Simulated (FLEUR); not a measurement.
# Fe2B: parallel and opposed starts, part 2 of 3

Does Fe2B prefer parallel or opposed moments?

FLEUR MaX-R8.1; LDA (VWN); all-electron FLAPW, Dirac cores, scalar-relativistic bands.

So far. Step 2 (Order 1, typed as ferro ++++): After 26 cycles the largest moment stands at 1.78 μB.

The database entry behind the starting cell differs from later determinations by our own check (0.1 to 0.3 % short, probably kX units), so it need not match the best structure at ambient conditions.

### 3. Run 2 (antiferro ++--)

Reversing part of the moments tests the sign of the couplings between them.

The input, inp.xml:

```
<?xml version="1.0" encoding="UTF-8" standalone="no"?>
<fleurInput fleurInputVersion="0.39">
   <comment>
      Fe2B
   </comment>
   <calculationSetup>
      <cutoffs Kmax="4.0" Gmax="12.0" GmaxXC="12.0" numbands="0"/>
      <scfLoop itmax="90" minDistance="0.00002" maxIterBroyd="15" imix="Anderson" alpha="0.05" precondParam="0.0" spinf="2.0" sdNocoIR="T"/>
      <coreElectrons ctail="T" frcor="F" kcrel="0" coretail_lmax="0"/>
      <xcFunctional name="vwn" relativisticCorrections="F"/>
      <magnetism jspins="2"/>
      <soc l_soc="F" theta="0.0" phi="0.0" spav="F"/>
      <expertModes spex="0" secvar="F"/>
      <geometryOptimization l_f="F" forcealpha="1.0" forcemix="BFGS" epsdisp="0.00001" epsforce="0.00001"/>
      <ldaU l_linMix="F" mixParam="0.05" spinf="1.0"/>
   </calculationSetup>
   <cell>
      <bzIntegration valenceElectrons="70.0" mode="hist" fermiSmearingEnergy="0.00183747">
         <kPointListSelection listName="default-1"/>
         <xi:include xmlns:xi="http://www.w3.org/2001/XInclude" href="kpts.xml"> </xi:include>
      </bzIntegration>
      <xi:include xmlns:xi="http://www.w3.org/2001/XInclude" href="sym.xml"> </xi:include>
      <bulkLattice scale="1.0">
         <bravaisMatrix>
            <row-1>   -4.8178567546676998     4.8178567546676998     4.0062193841519997</row-1>
            <row-2>    4.8178567546676998    -4.8178567546676998     4.0062193841519997</row-2>
            <row-3>    4.8178567546676998     4.8178567546676998    -4.0062193841519997</row-3>
         </bravaisMatrix>
      </bulkLattice>
   </cell>
   <atomSpecies>
      <species name="Iron (Fe) 2.801" element="Fe" atomicNumber="26">
         <mtSphere radius="2.05" gridPoints="677" logIncrement="0.018"/>
         <atomicCutoffs lmax="8" lnonsphr="6"/>
         <electronConfig flipSpins="F">
            <coreConfig>(1s1/2) (2s1/2) (2p1/2) (2p3/2)</coreConfig>
            <valenceConfig>(3s1/2) (3p1/2) (3p3/2) (4s1/2) (3d3/2) (3d5/2)</valenceConfig>
            <stateOccupation state="(3d3/2)" spinUp="1.4005" spinDown="0.9995"/>
            <stateOccupation state="(3d5/2)" spinUp="3.0" spinDown="0.6"/>
         </electronConfig>
         <energyParameters s="4" p="4" d="3" f="4"/>
         <lo type="SCLO" l="0" n="3" eDeriv="0"/>
         <lo type="SCLO" l="1" n="3" eDeriv="0"/>
      </species>
      <species name="Iron (Fe) -2.801" element="Fe" atomicNumber="26">
         <mtSphere radius="2.05" gridPoints="677" logIncrement="0.018"/>
         <atomicCutoffs lmax="8" lnonsphr="6"/>
         <electronConfig flipSpins="F">
            <coreConfig>(1s1/2) (2s1/2) (2p1/2) (2p3/2)</coreConfig>
            <valenceConfig>(3s1/2) (3p1/2) (3p3/2) (4s1/2) (3d3/2) (3d5/2)</valenceConfig>
            <stateOccupation state="(3d3/2)" spinUp="0.9995" spinDown="1.4005"/>
            <stateOccupation state="(3d5/2)" spinUp="0.6" spinDown="3.0"/>
         </electronConfig>
         <energyParameters s="4" p="4" d="3" f="4"/>
         <lo type="SCLO" l="0" n="3" eDeriv="0"/>
         <lo type="SCLO" l="1" n="3" eDeriv="0"/>
      </species>
      <species name="Boron (B)" element="B" atomicNumber="5">
         <mtSphere radius="1.95" gridPoints="645" logIncrement="0.016"/>
         <atomicCutoffs lmax="8" lnonsphr="6"/>
         <electronConfig flipSpins="F">
            <coreConfig>(1s1/2)</coreConfig>
            <valenceConfig>(2s1/2) (2p1/2) (2p3/2)</valenceConfig>
            <stateOccupation state="(2p1/2)" spinUp="0.166667" spinDown="0.166667"/>
            <stateOccupation state="(2p3/2)" spinUp="0.333333" spinDown="0.333333"/>
         </electronConfig>
         <energyParameters s="2" p="2" d="3" f="4"/>
      </species>
   </atomSpecies>
   <atomGroups>
      <atomGroup species="Iron (Fe) 2.801">
         <relPos label="                   1">.1670000000 -.3330000000 -.1660000000</relPos>
         <relPos label="                   2">.3330000000 .1670000000 1.000/2.000</relPos>
         <force calculate="T" relaxXYZ="TTT"/>
      </atomGroup>
      <atomGroup species="Iron (Fe) -2.801">
         <relPos label="                   3">-.1670000000 .3330000000 .1660000000</relPos>
         <relPos label="                   4">-.3330000000 -.1670000000 1.000/2.000</relPos>
         <force calculate="T" relaxXYZ="TTT"/>
      </atomGroup>
      <atomGroup species="Boron (B)">
         <relPos label="                   5">-1.000/4.000 -1.000/4.000 .0000000000</relPos>
         <relPos label="                   6">1.000/4.000 1.000/4.000 .0000000000</relPos>
         <force calculate="T" relaxXYZ="TTT"/>
      </atomGroup>
   </atomGroups>
   <output dos="F" band="F" slice="F">
      <bandDOS minEnergy="-.5*Htr" maxEnergy="0.5*Htr" sigma="0.015" storeEVData="T"/>
      <plotting iplot="0" polar="F">
         <plot TwoD="T" vec1="  1.0  0.0  0.0" vec2="  0.0  1.0  0.0" vec3="  0.0  0.0  1.0" zero="  0.0  0.0  0.0" file="plot"/>
      </plotting>
      <moessbauerParams electricFieldGradient="F" isomerShift="F" coreHyperfine="F" valenceHyperfine="F"/>
   </output>
</fleurInput>
```

The input, crystal.txt:

```
Fe2B
&input film=F cartesian=F /
-2.54950000000  2.54950000000  2.12000000000
2.54950000000  -2.54950000000  2.12000000000
2.54950000000  2.54950000000  -2.12000000000
1.8897261246
1.0 1.0 1.0

6
26 0.16700000000  0.66700000000  0.83400000000 : 2.801
26 0.33300000000  0.16700000000  0.50000000000 : 2.801
26 0.83300000000  0.33300000000  0.16600000000 : -2.801
26 0.66700000000  0.83300000000  0.50000000000 : -2.801
5 0.75000000000  0.75000000000  0.00000000000
5 0.25000000000  0.25000000000  0.00000000000

&kpt div1=8 div2=8 div3=8 gamma=T /
```

Started as:

```bash
$ OMP_NUM_THREADS=1 inpgen -f crystal.txt > inpgen.log  # inp.xml is then edited as shown
$ OMP_NUM_THREADS=1 mpirun -n 4 fleur_MPI > fleur.log
```

The log of the run:

```text
[banner, memory and clock lines left out]
Welcome to FLEUR        (www.flapw.de)
      MaX-Release 8.1          (www.max-centre.eu)

 ========== k-point set info ==========
 Selected k-point list: default-1
 k-point list type: mesh
 0 x 0 x 0
 Number of k points: 96

 ------------Calculation Setup---------------------------
 Number of PE/node        :            4
 Number of OMP-threads    :            1
 k-points in parallel     :            4
 pe's per k-point         :            1
 No of k-point loops      :           24
 Eigenvalue solver        :       lapack
 Number of basis functions:          457
 Approximate size of matrices (H+S) per k-point:         0.006 GB
Nuclear radius smaller than smallest radial mesh point for atom type 3 -- skipping its core isomer shift
 Iteration:     1   Distance:      21.72797626 me/bohr^3
Nuclear radius smaller than smallest radial mesh point for atom type 3 -- skipping its core isomer shift
 Iteration:     2   Distance:      20.89840732 me/bohr^3
Nuclear radius smaller than smallest radial mesh point for atom type 3 -- skipping its core isomer shift
 Iteration:     3   Distance:      18.25566260 me/bohr^3
Nuclear radius smaller than smallest radial mesh point for atom type 3 -- skipping its core isomer shift
 Iteration:     4   Distance:      17.00309852 me/bohr^3
Nuclear radius smaller than smallest radial mesh point for atom type 3 -- skipping its core isomer shift
 Iteration:     5   Distance:       9.75125992 me/bohr^3
Nuclear radius smaller than smallest radial mesh point for atom type 3 -- skipping its core isomer shift
 Iteration:     6   Distance:       9.72518219 me/bohr^3
Nuclear radius smaller than smallest radial mesh point for atom type 3 -- skipping its core isomer shift
 Iteration:     7   Distance:       6.96760741 me/bohr^3
Nuclear radius smaller than smallest radial mesh point for atom type 3 -- skipping its core isomer shift
 Iteration:     8   Distance:       8.16461602 me/bohr^3
Nuclear radius smaller than smallest radial mesh point for atom type 3 -- skipping its core isomer shift
 Iteration:     9   Distance:       3.59635486 me/bohr^3
Nuclear radius smaller than smallest radial mesh point for atom type 3 -- skipping its core isomer shift
 Iteration:    10   Distance:       3.52564070 me/bohr^3
Nuclear radius smaller than smallest radial mesh point for atom type 3 -- skipping its core isomer shift
[... 63 iterations left out ...]
 Iteration:    74   Distance:       0.00007308 me/bohr^3
Nuclear radius smaller than smallest radial mesh point for atom type 3 -- skipping its core isomer shift
 Iteration:    75   Distance:       0.00007625 me/bohr^3
Nuclear radius smaller than smallest radial mesh point for atom type 3 -- skipping its core isomer shift
 Iteration:    76   Distance:       0.00005553 me/bohr^3
Nuclear radius smaller than smallest radial mesh point for atom type 3 -- skipping its core isomer shift
 Iteration:    77   Distance:       0.00004135 me/bohr^3
Nuclear radius smaller than smallest radial mesh point for atom type 3 -- skipping its core isomer shift
 Iteration:    78   Distance:       0.00003157 me/bohr^3
Nuclear radius smaller than smallest radial mesh point for atom type 3 -- skipping its core isomer shift
 Iteration:    79   Distance:       0.00002919 me/bohr^3
Nuclear radius smaller than smallest radial mesh point for atom type 3 -- skipping its core isomer shift
 Iteration:    80   Distance:       0.00002777 me/bohr^3
Nuclear radius smaller than smallest radial mesh point for atom type 3 -- skipping its core isomer shift
 Iteration:    81   Distance:       0.00002608 me/bohr^3
Nuclear radius smaller than smallest radial mesh point for atom type 3 -- skipping its core isomer shift
 Iteration:    82   Distance:       0.00002172 me/bohr^3
Nuclear radius smaller than smallest radial mesh point for atom type 3 -- skipping its core isomer shift
 Iteration:    83   Distance:       0.00001300 me/bohr^3

 ********************************************************************
 Run finished successfully
 Stop message:
   all done
 ********************************************************************

--- out.xml (last complete iteration) ---
<iteration numberForCurrentRun="   83" overallNumber="   83">
         [... left out ...]
         <bandgap value="0.0001198413" units="eV"/>
         <sumValenceSingleParticleEnergies value="-47.1853596160" units="Htr"/>
         <FermiEnergy value="0.4164800929" units="Htr"/>
         <valenceDensity>
            <mtCharges spin="1">
               <mtCharge atomType="1" total="7.1686697" s="1.1207963" p="3.1181003" d="2.9203652" f="0.0079924"/>
               <mtCharge atomType="2" total="7.1686638" s="1.1207962" p="3.1181002" d="2.9203594" f="0.0079924"/>
               <mtCharge atomType="3" total="1.1939662" s="0.4142627" p="0.7090516" d="0.0570968" f="0.0106524"/>
            </mtCharges>
            <mtCharges spin="2">
               <mtCharge atomType="1" total="7.1686637" s="1.1207962" p="3.1181003" d="2.9203593" f="0.0079924"/>
               <mtCharge atomType="2" total="7.1686697" s="1.1207963" p="3.1181003" d="2.9203652" f="0.0079924"/>
               <mtCharge atomType="3" total="1.1939662" s="0.4142627" p="0.7090516" d="0.0570968" f="0.0106524"/>
            </mtCharges>
            <spinDependentCharge spin="1" total="35.0000000" interstitial="3.9374007" mtSpheres="31.0625994"/>
            <spinDependentCharge spin="2" total="35.0000000" interstitial="3.9374007" mtSpheres="31.0625993"/>
            <totalCharge value="70.0000000000"/>
         </valenceDensity>
         [... left out ...]
         <magneticMomentsInMTSpheres units="muBohr">
            <globalMagMoment atomType="1" vec="0.00000   0.00000   0.00001"/>
            <localMagMoment atomType="1" vec="0.00000   0.00000   0.00001"/>
            <globalMagMoment atomType="2" vec="0.00000   0.00000  -0.00001"/>
            <localMagMoment atomType="2" vec="0.00000   0.00000  -0.00001"/>
            <globalMagMoment atomType="3" vec="0.00000   0.00000   0.00000"/>
            <localMagMoment atomType="3" vec="0.00000   0.00000   0.00000"/>
         </magneticMomentsInMTSpheres>
         [... left out ...]
         <totalEnergy value="    -5131.6668808945" units="Htr">
            <sumOfEigenvalues value="    -2952.4247696345">
               <coreElectrons value="-2905.2394100184"/>
               <valenceElectrons value="-47.1853596160"/>
            </sumOfEigenvalues>
            <densityCoulombPotentialIntegral value="-7855.6324353703"/>
            <densityEffectivePotentialIntegral value="-8149.7419650832"/>
            <chargeDenXCDenIntegral value="-222.2506460150"/>
            <FockExchangeEnergyValence value="0.0000000000"/>
            <FockExchangeEnergyCore value="0.0000000000"/>
         [... left out ...]
            <tkbTimesEntropy value="0.0039667484"/>
            <freeEnergy value="-5131.6708476428"/>
            <extrapolationTo0K value="-5131.6688642686"/>
         </totalEnergy>
         <densityConvergence units="me/bohr^3">
            <chargeDensity spin="1" distance="0.0000073847"/>
            <chargeDensity spin="2" distance="0.0000068055"/>
            <overallChargeDensity distance="0.0000057171"/>
            <spinDensity distance="0.0000130004"/>
         </densityConvergence>
      </iteration>
```

Elapsed: 6.4 min, on 4 MPI ranks of Intel Xeon 6975P-C (Granite Rapids), shared host; peak memory 0.45 GiB; 26 min of CPU time.

The spin moment in the muffin-tin sphere vanishes on all atoms.

Read from the output:

```
free energy                                                       : -139639.8775 eV
program's band gap on this mesh (in a metal only a level spacing) : 1.20e-4 eV
final state                                                       : non-magnetic
```

It lies 148 meV a seeded atom over the first start.

### 4. Start 3: no spin polarisation

Without spin polarisation no moment can form, so the difference from the other runs is what forming moments gains.

Edit inp.xml of step 3 so:

```diff
@@ -10,3 +10,3 @@
       <xcFunctional name="vwn" relativisticCorrections="F"/>
-      <magnetism jspins="2"/>
+      <magnetism jspins="1"/>
       <soc l_soc="F" theta="0.0" phi="0.0" spav="F"/>
@@ -31,3 +31,3 @@
    <atomSpecies>
-      <species name="Iron (Fe) 2.801" element="Fe" atomicNumber="26">
+      <species name="Iron (Fe)" element="Fe" atomicNumber="26">
          <mtSphere radius="2.05" gridPoints="677" logIncrement="0.018"/>
@@ -37,17 +37,4 @@
             <valenceConfig>(3s1/2) (3p1/2) (3p3/2) (4s1/2) (3d3/2) (3d5/2)</valenceConfig>
-            <stateOccupation state="(3d3/2)" spinUp="1.4005" spinDown="0.9995"/>
-            <stateOccupation state="(3d5/2)" spinUp="3.0" spinDown="0.6"/>
-         </electronConfig>
-         <energyParameters s="4" p="4" d="3" f="4"/>
-         <lo type="SCLO" l="0" n="3" eDeriv="0"/>
-         <lo type="SCLO" l="1" n="3" eDeriv="0"/>
-      </species>
-      <species name="Iron (Fe) -2.801" element="Fe" atomicNumber="26">
-         <mtSphere radius="2.05" gridPoints="677" logIncrement="0.018"/>
-         <atomicCutoffs lmax="8" lnonsphr="6"/>
-         <electronConfig flipSpins="F">
-            <coreConfig>(1s1/2) (2s1/2) (2p1/2) (2p3/2)</coreConfig>
-            <valenceConfig>(3s1/2) (3p1/2) (3p3/2) (4s1/2) (3d3/2) (3d5/2)</valenceConfig>
-            <stateOccupation state="(3d3/2)" spinUp="0.9995" spinDown="1.4005"/>
-            <stateOccupation state="(3d5/2)" spinUp="0.6" spinDown="3.0"/>
+            <stateOccupation state="(3d3/2)" spinUp="1.200000" spinDown="1.200000"/>
+            <stateOccupation state="(3d5/2)" spinUp="1.800000" spinDown="1.800000"/>
          </electronConfig>
@@ -70,8 +57,5 @@
    <atomGroups>
-      <atomGroup species="Iron (Fe) 2.801">
+      <atomGroup species="Iron (Fe)">
          <relPos label="                   1">.1670000000 -.3330000000 -.1660000000</relPos>
          <relPos label="                   2">.3330000000 .1670000000 1.000/2.000</relPos>
-         <force calculate="T" relaxXYZ="TTT"/>
-      </atomGroup>
-      <atomGroup species="Iron (Fe) -2.801">
          <relPos label="                   3">-.1670000000 .3330000000 .1660000000</relPos>
```

The input, crystal.txt:

```
Fe2B
&input film=F cartesian=F /
-2.54950000000  2.54950000000  2.12000000000
2.54950000000  -2.54950000000  2.12000000000
2.54950000000  2.54950000000  -2.12000000000
1.8897261246
1.0 1.0 1.0

6
26 0.16700000000  0.66700000000  0.83400000000
26 0.33300000000  0.16700000000  0.50000000000
26 0.83300000000  0.33300000000  0.16600000000
26 0.66700000000  0.83300000000  0.50000000000
5 0.75000000000  0.75000000000  0.00000000000
5 0.25000000000  0.25000000000  0.00000000000

&kpt div1=8 div2=8 div3=8 gamma=T /
```

The log of the run:

```text
[banner, memory and clock lines left out]
Welcome to FLEUR        (www.flapw.de)
      MaX-Release 8.1          (www.max-centre.eu)

 ========== k-point set info ==========
 Selected k-point list: default-1
 k-point list type: mesh
 0 x 0 x 0
 Number of k points: 60

 [... set-up left out ...]
 Iteration:     1   Distance:      20.81984700 me/bohr^3
Nuclear radius smaller than smallest radial mesh point for atom type 2 -- skipping its core isomer shift
 Iteration:     2   Distance:      16.64425093 me/bohr^3
[...]
<FermiEnergy value="0.4164800968" units="Htr"/>
         [... left out ...]
         <totalEnergy value="    -5131.6668808929" units="Htr">
            <sumOfEigenvalues value="    -2952.4247686622">
               <coreElectrons value="-2905.2394093853"/>
               <valenceElectrons value="-47.1853592769"/>
            </sumOfEigenvalues>
         [... left out ...]
            <freeEnergy value="-5131.6708476413"/>
            <extrapolationTo0K value="-5131.6688642671"/>
         </totalEnergy>
         <densityConvergence units="me/bohr^3">
            <chargeDensity spin="1" distance="0.0000059987"/>
         </densityConvergence>
      </iteration>
```

The job ended after 18 s (4 MPI ranks; peak memory 0.25 GiB; 71 s of CPU time).

Read from the output:

* free energy: -139639.8775 eV
* program's band gap on this mesh (in a metal only a level spacing): 1.20e-4 eV
* final state: non-magnetic (no spin polarisation)

It lies 148 meV a seeded atom over the first start.

### 5. Ranking

Free energies are divided by the number of seeded atoms.

Orders:

| start | final state | typed order kept | energy over the lowest (meV a seeded atom) | largest sphere moment (μB) | net moment (μB a primitive cell) | mesh matched | CPU time (s) |
| --- | --- | --- | --- | --- | --- | --- | --- |
| ferro ++++ | ferromagnetic, with opposed induced moments | yes | 0 | 1.782 | 6.885 | yes | 178.8 |
| antiferro ++-- | non-magnetic | no | 148.1 | 0 | 0 | yes | 1540 |
| no spin polarisation | non-magnetic | - | 148.1 | 0 | 0 | yes | 70.98 |

(Continued in part 3 of 3.)

[Logs and program files are shortened in this print: banners, set-up blocks, solver, clock and traceback lines can be left out without a mark of their own.]

[Logs are printed without paths, hosts, clocks, repeated set-up lines and the standing remarks that a program may print on its own settings, such as how far it seeks lower states.]

[Hosts, paths, dates, database ids (printed as entryN), source tags and the programs' standing remarks are cut or masked in the printed files.]

[Where a cell is said to come from a database of computed structures, the database is the Materials Project.]
